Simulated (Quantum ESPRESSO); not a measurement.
# E(M) of KCrF3

Wanted: E(M) for KCrF3 from a parallel start.

Main program and level: Quantum ESPRESSO 7.5; LDA with U = 2.1 eV on Cr d (ortho-atomic projectors); plane waves with GBRV 1.5 LDA potentials, no spin-orbit coupling.

## 1. The starting structure

The structure is tetragonal, space group P4/mmm (No. 123). Conventional cell: a = 4.094 Å, b = 4.094 Å, c = 4.601 Å, α = 90.00°, β = 90.00°, γ = 90.00°. K has 12 F at 2.89 to 3.08 Å nearest. Nearest to Cr lie 6 F at 2.05 to 2.30 Å. Nearest to F lie 2 Cr at 2.30 Å and 4 K at 2.89 Å. F has 2 Cr at 2.05 Å and 4 K at 3.08 Å nearest. Farther neighbours and most contacts between anions are not listed.

The cell comes from Materials Project 2023-11-01, a database of computed structures, and need not be the stable phase.

## 2. The free run

File pw.in:

```
&CONTROL
  calculation = 'scf'
  prefix = 'pwscf'
  outdir = './tmp'
  pseudo_dir = './pseudo'
  disk_io = 'nowf'
  tprnfor = .true.
  tstress = .true.
/
&SYSTEM
  ibrav = 0
  nat = 5
  ntyp = 3
  ecutwfc = 40
  ecutrho = 280
  nbnd = 33
  occupations = 'smearing'
  smearing = 'fd'
  degauss = 0.00999582
  nspin = 2
  starting_magnetization(1) = 0
  starting_magnetization(2) = 0.2143
  starting_magnetization(3) = 0
/
&ELECTRONS
  conv_thr = 1d-08
  electron_maxstep = 150
  mixing_beta = 0.3
/
ATOMIC_SPECIES
K      39.0983 k_lda_v1.4.uspp.F.UPF
Cr     51.9961 cr_lda_v1.5.uspp.F.UPF
F      18.9984 f_lda_v1.4.uspp.F.UPF
CELL_PARAMETERS bohr
   7.7358017610    0.0000000000    0.0000000000
   0.0000000000    7.7358017610    0.0000000000
   0.0000000000    0.0000000000    8.6939439288
ATOMIC_POSITIONS crystal
K       0.5000000000    0.5000000000    0.5000000000
Cr      0.0000000000    0.0000000000    0.0000000000
F       0.0000000000    0.0000000000    0.5000000000
F       0.0000000000    0.5000000000    0.0000000000
F       0.5000000000    0.0000000000    0.0000000000
K_POINTS automatic
6 6 6 0 0 0
HUBBARD {ortho-atomic}
U Cr-3d 2.1000
```

Run with:

```
$ OMP_NUM_THREADS=1 mpirun -n 2 pw.x -nk 2 -in pw.in > pw.out
```

The program printed:

```text
Program PWSCF v.7.5 starts

     Message from routine setup:
     using ibrav=0 with symmetry is DISCOURAGED, use correct ibrav instead

     K-points division:     npool     =       2
     Subspace diagonalization in iterative solution of the eigenvalue problem:

     G-vector sticks info
     --------------------
     sticks:   dense  smooth     PW     G-vecs:    dense   smooth      PW
     Sum        1329     761    241                41183    17771    3035

     Using Slab Decomposition

     bravais-lattice index     =            0
     lattice parameter (alat)  =       7.7358  a.u.
     unit-cell volume          =     520.2685 (a.u.)^3
     number of atoms/cell      =            5
     number of atomic types    =            3
     number of electrons       =        44.00
     number of Kohn-Sham states=           33
     kinetic-energy cutoff     =      40.0000  Ry
     charge density cutoff     =     280.0000  Ry
     scf convergence threshold =      1.0E-08
     mixing beta               =       0.3000
     number of iterations used =            8  plain     mixing
     Exchange-correlation=  SLA  PZ   NOGX NOGC
                           (   1   1   0   0   0   0   0)
     Hubbard projectors: ortho-atomic
     Hubbard parameters of DFT+U (Dudarev formulation) in eV:
     U(Cr-3d) =  2.1000

     Internal variables: lda_plus_u =T, lda_plus_u_kind = 0

     Internal variables: orbital_resolved =F, hub_pot_fix =F, apply_U = F

     celldm(1)=   7.735802  celldm(2)=   0.000000  celldm(3)=   0.000000
     celldm(4)=   0.000000  celldm(5)=   0.000000  celldm(6)=   0.000000

     crystal axes: (cart. coord. in units of alat)
               a(1) = (   1.000000   0.000000   0.000000 )
               a(2) = (   0.000000   1.000000   0.000000 )
               a(3) = (   0.000000   0.000000   1.123858 )

     reciprocal axes: (cart. coord. in units 2 pi/alat)
               b(1) = (  1.000000  0.000000  0.000000 )
               b(2) = (  0.000000  1.000000  0.000000 )
               b(3) = (  0.000000  0.000000  0.889792 )

     PseudoPot. # 1 for K  read from file:
     k_lda_v1.4.uspp.F.UPF
     Pseudo is Ultrasoft + core correction, Zval =  9.0
     Generated by new atomic code, or converted to UPF format
     Using radial grid of  841 points,  6 beta functions with:
                l(1) =   0
                l(2) =   0
                l(3) =   1
                l(4) =   1
                l(5) =   2
                l(6) =   2
     Q(r) pseudized with  6 coefficients,  rinner =    1.500   1.500   1.500
                                                       1.500   1.500

     PseudoPot. # 2 for Cr read from file:
     cr_lda_v1.5.uspp.F.UPF
     Pseudo is Ultrasoft + core correction, Zval = 14.0
     Generated by new atomic code, or converted to UPF format
     Using radial grid of  857 points,  6 beta functions with:
                l(1) =   0
                l(2) =   0
                l(3) =   1
                l(4) =   1
                l(5) =   2
                l(6) =   2
     Q(r) pseudized with  8 coefficients,  rinner =    0.950   0.950   0.950
                                                       0.950   0.950

     PseudoPot. # 3 for F  read from file:
     f_lda_v1.4.uspp.F.UPF
     Pseudo is Ultrasoft, Zval =  7.0
     Generated by new atomic code, or converted to UPF format
     Using radial grid of  799 points,  4 beta functions with:
                l(1) =   0
                l(2) =   0
                l(3) =   1
                l(4) =   1
     Q(r) pseudized with  8 coefficients,  rinner =    0.950   0.950   0.950

     atomic species   valence    mass     pseudopotential
     K                 9.00    39.09830     K ( 1.00)
     Cr               14.00    51.99610     Cr( 1.00)
     F                 7.00    18.99840     F ( 1.00)

     Starting magnetic structure
     atomic species   magnetization
     K               0.000
     Cr              0.214
     F               0.000

     16 Sym. Ops., with inversion, found

   Cartesian axes

     site n.     atom                  positions (alat units)
         1        K      tau(   1) = (   0.5000000   0.5000000   0.5619291  )
         2        Cr     tau(   2) = (   0.0000000   0.0000000   0.0000000  )
         3        F      tau(   3) = (   0.0000000   0.0000000   0.5619291  )
         4        F      tau(   4) = (   0.0000000   0.5000000   0.0000000  )
         5        F      tau(   5) = (   0.5000000   0.0000000   0.0000000  )

     number of k points=    40  Fermi-Dirac smearing, width (Ry)=  0.0100
                       cart. coord. in units 2pi/alat
        k(    1) = (   0.0000000   0.0000000   0.0000000), wk =   0.0046296
        k(    2) = (   0.0000000   0.0000000   0.1482987), wk =   0.0092593
        k(    3) = (   0.0000000   0.0000000   0.2965973), wk =   0.0092593
        k(    4) = (   0.0000000   0.0000000  -0.4448960), wk =   0.0046296
        k(    5) = (   0.0000000   0.1666667   0.0000000), wk =   0.0185185
        [... 35 further k-points ...]

     Dense  grid:    41183 G-vectors     FFT dimensions: (  45,  45,  48)

     Smooth grid:    17771 G-vectors     FFT dimensions: (  32,  32,  36)

     Check: negative core charge=   -0.000003
     Generating pointlists ...
     new r_m :   0.2917 (alat units)  2.2564 (a.u.) for type    1
     new r_m :   0.2063 (alat units)  1.5955 (a.u.) for type    2
     new r_m :   0.2063 (alat units)  1.5955 (a.u.) for type    3

     Initial potential from superposition of free atoms

     starting charge      42.4972, renormalised to      44.0000

     negative rho (up, down):  7.923E-04 5.115E-04

     STARTING HUBBARD OCCUPATIONS:

     =================== HUBBARD OCCUPATIONS ===================
     ------------------------ ATOM    2 ------------------------
     Tr[ns(  2)] (up, down, total) =   3.40000  0.00000  3.40000
     Atomic magnetic moment for atom   2 =   3.40000
     [... lines left out ...]
     Number of occupied Hubbard levels =    3.4000

     Atomic wfc used for Hubbard projectors are orthogonalized

     Starting wfcs are   30 randomized atomic wfcs +    3 random wfcs

     Self-consistent Calculation

     iteration #  1     ecut=    40.00 Ry     beta= 0.30
     Davidson diagonalization with overlap
     ethr =  1.00E-02,  avg # of iterations =  6.5

     =================== HUBBARD OCCUPATIONS ===================
     ------------------------ ATOM    2 ------------------------
     Tr[ns(  2)] (up, down, total) =   4.06893  0.21933  4.28826
     Atomic magnetic moment for atom   2 =   3.84960
     [... lines left out ...]
     Number of occupied Hubbard levels =    4.2883

     Threshold (ethr) on eigenvalues was too large:
     Diagonalizing with lowered threshold

     Davidson diagonalization with overlap
     ethr =  4.71E-04,  avg # of iterations =  2.2

     negative rho (up, down):  2.359E-04 9.581E-04

     total energy              =    -378.43878959 Ry
     estimated scf accuracy    <       0.21171662 Ry

     total magnetization       =     4.00 Bohr mag/cell
     absolute magnetization    =     4.04 Bohr mag/cell

     iteration #  2     ecut=    40.00 Ry     beta= 0.30
     Davidson diagonalization with overlap
     ethr =  4.81E-04,  avg # of iterations =  2.6

     negative rho (up, down):  0.000E+00 1.433E-03

     total energy              =    -378.44473379 Ry
     estimated scf accuracy    <       0.06650972 Ry

     total magnetization       =     4.00 Bohr mag/cell
     absolute magnetization    =     4.04 Bohr mag/cell

     iteration #  3     ecut=    40.00 Ry     beta= 0.30
     Davidson diagonalization with overlap
     ethr =  1.51E-04,  avg # of iterations =  6.0

     negative rho (up, down):  0.000E+00 3.052E-03

     total energy              =    -378.45175846 Ry
     estimated scf accuracy    <       0.01436794 Ry

     total magnetization       =     4.00 Bohr mag/cell
     absolute magnetization    =     4.05 Bohr mag/cell

     [... further iterations left out ...]

     iteration #  9     ecut=    40.00 Ry     beta= 0.30
     Davidson diagonalization with overlap
     ethr =  1.04E-08,  avg # of iterations =  2.3

     negative rho (up, down):  0.000E+00 4.450E-03

     total energy              =    -378.45384214 Ry
     estimated scf accuracy    <       0.00000058 Ry

     total magnetization       =     4.00 Bohr mag/cell
     absolute magnetization    =     4.05 Bohr mag/cell

     iteration # 10     ecut=    40.00 Ry     beta= 0.30
     Davidson diagonalization with overlap
     ethr =  1.31E-09,  avg # of iterations =  3.2

     negative rho (up, down):  0.000E+00 4.450E-03

     total energy              =    -378.45384236 Ry
     estimated scf accuracy    <       0.00000004 Ry

     total magnetization       =     4.00 Bohr mag/cell
     absolute magnetization    =     4.05 Bohr mag/cell

     iteration # 11     ecut=    40.00 Ry     beta= 0.30
     Davidson diagonalization with overlap
     ethr =  9.65E-11,  avg # of iterations =  3.2

     negative rho (up, down):  0.000E+00 4.450E-03

     total energy              =    -378.45384238 Ry
     estimated scf accuracy    <       0.00000001 Ry

     total magnetization       =     4.00 Bohr mag/cell
     absolute magnetization    =     4.05 Bohr mag/cell

     iteration # 12     ecut=    40.00 Ry     beta= 0.30
     Davidson diagonalization with overlap
     ethr =  2.45E-11,  avg # of iterations =  2.3

     negative rho (up, down):  0.000E+00 4.450E-03

     Magnetic moment per site  (integrated on atomic sphere of radius R)
     atom   1 (R=0.292)  charge=  7.6349  magn=  0.0014
     atom   2 (R=0.206)  charge= 11.1534  magn=  3.1757
     atom   3 (R=0.206)  charge=  6.5277  magn=  0.0376
     atom   4 (R=0.206)  charge=  6.5726  magn=  0.0192
     atom   5 (R=0.206)  charge=  6.5726  magn=  0.0192

     End of self-consistent calculation

     =================== HUBBARD OCCUPATIONS ===================
     ------------------------ ATOM    2 ------------------------
     Tr[ns(  2)] (up, down, total) =   4.11186  0.22822  4.34008
     Atomic magnetic moment for atom   2 =   3.88365
     [... lines left out ...]
     Number of occupied Hubbard levels =    4.3401

     [... lines left out ...]
     the Fermi energy is     6.8009 ev

!    total energy              =    -378.45384241 Ry
     estimated scf accuracy    <          3.0E-09 Ry
     smearing contrib. (-TS)   =      -0.00263488 Ry
     internal energy E=F+TS    =    -378.45120753 Ry

     The total energy is F=E-TS. E is the sum of the following terms:
     one-electron contribution =    -217.62639712 Ry
     hartree contribution      =     127.32832308 Ry
     xc contribution           =     -58.69760886 Ry
     ewald contribution        =    -229.49439428 Ry
     Hubbard energy            =       0.03886965 Ry

     total magnetization       =     4.00 Bohr mag/cell
     absolute magnetization    =     4.05 Bohr mag/cell

     convergence has been achieved in  12 iterations

     negative rho (up, down):  0.000E+00 4.450E-03

     Forces acting on atoms (cartesian axes, Ry/au):

     atom    1 type  1   force =     0.00000000    0.00000000    0.00000000
     atom    2 type  2   force =     0.00000000    0.00000000    0.00000000
     atom    3 type  3   force =     0.00000000    0.00000000    0.00000000
     atom    4 type  3   force =     0.00000000    0.00000000    0.00000000
     atom    5 type  3   force =     0.00000000    0.00000000    0.00000000

     Total force =     0.000000     Total SCF correction =     0.000000

     Computing stress (Cartesian axis) and pressure

     negative rho (up, down):  0.000E+00 4.450E-03
          total   stress  (Ry/bohr**3)                   (kbar)     P=      -86.39
  -0.00061322   0.00000000   0.00000000          -90.21        0.00        0.00
   0.00000000  -0.00061322   0.00000000            0.00      -90.21        0.00
   0.00000000   0.00000000  -0.00053527            0.00        0.00      -78.74

=------------------------------------------------------------------------------=
   JOB DONE.
=------------------------------------------------------------------------------=
```

It took 55 s on 2 MPI ranks of AMD EPYC 7R43, shared host; peak memory 0.4 GiB.

Spin moment in the atom's sphere by atom:

```csv
atom,spin moment in the atom's sphere (μB)
K1,0.00
Cr2,3.18
F3,0.04
F4,0.02
F5,0.02
```

This step gave:

* smearing term TS: 0.03585 eV
* pressure: -8.639 GPa
* magnetization: 4 μB
* absolute magnetization: 4.054 μB
* final state: ferromagnetic

## 3. Moment fixed at 0 μB

The two spin channels are filled to separate Fermi energies, so that the total moment meets the target. Half of the up one less the down one is the slope dE/dM.

pw.in: that of step 2 with these lines changed.

```diff
@@ -15,3 +15,3 @@
   ecutrho = 280
-  nbnd = 33
+  nbnd = 34
   occupations = 'smearing'
@@ -21,4 +21,5 @@
   starting_magnetization(1) = 0
-  starting_magnetization(2) = 0.2143
+  starting_magnetization(2) = 0.0107
   starting_magnetization(3) = 0
+  tot_magnetization = 0
 /
```

The program printed:

```text
     [... lines left out ...]
Program PWSCF v.7.5 starts
     [... lines left out ...]
     number of atoms/cell      =            5
     [... lines left out ...]
     number of electrons       =        44.00 (up:  22.00, down:  22.00)
     number of Kohn-Sham states=           34
     kinetic-energy cutoff     =      40.0000  Ry
     charge density cutoff     =     280.0000  Ry
     scf convergence threshold =      1.0E-08
     [... lines left out ...]
     16 Sym. Ops., with inversion, found
     [... lines left out ...]
     number of k points=    40  Fermi-Dirac smearing, width (Ry)=  0.0100
     [... lines left out ...]
     iteration # 13     ecut=    40.00 Ry     beta= 0.30
     [... lines left out ...]
     Magnetic moment per site  (integrated on atomic sphere of radius R)
     atom   1 (R=0.292)  charge=  7.6342  magn= -0.0000
     atom   2 (R=0.206)  charge= 11.1070  magn= -0.0000
     atom   3 (R=0.206)  charge=  6.5133  magn=  0.0000
     atom   4 (R=0.206)  charge=  6.5565  magn=  0.0000
     atom   5 (R=0.206)  charge=  6.5565  magn=  0.0000
     [... lines left out ...]
     Tr[ns(  2)] (up, down, total) =   2.22678  2.22680  4.45358
     [... lines left out ...]
     the spin up/dw Fermi energies are     6.6283    6.6282 ev
!    total energy              =    -378.23966090 Ry
     estimated scf accuracy    <          5.3E-09 Ry
     smearing contrib. (-TS)   =      -0.02381988 Ry
     [... lines left out ...]
     total magnetization       =     0.00 Bohr mag/cell
     absolute magnetization    =     0.00 Bohr mag/cell
     convergence has been achieved in  13 iterations
     [... lines left out ...]
     Total force =     0.000000     Total SCF correction =     0.000000
     [... lines left out ...]
          total   stress  (Ry/bohr**3)                   (kbar)     P=     -142.00
     [... lines left out ...]
```

The job ended after 56 s (2 MPI ranks; peak memory 0.42 GiB).

Numbers from this step:

| Item | Value |
| --- | --- |
| magnetization | 0 μB |
| absolute magnetization | 0 μB |
| half the difference of the two Fermi energies | 0.1 meV |
| largest moment | 0 μB |

(Part 1 of 2 ends here.)

[Logs and program files are shortened in this print: banners, set-up blocks, solver, clock and traceback lines can be left out without a mark of their own.]

[Logs are printed without paths, hosts, clocks, repeated set-up lines and the standing remarks that a program may print on its own settings, such as how far it seeks lower states.]

[Hosts, paths, dates, database ids (printed as entryN), source tags and the programs' standing remarks are cut or masked in the printed files.]

[Where a cell is said to come from a database of computed structures, the database is the Materials Project.]
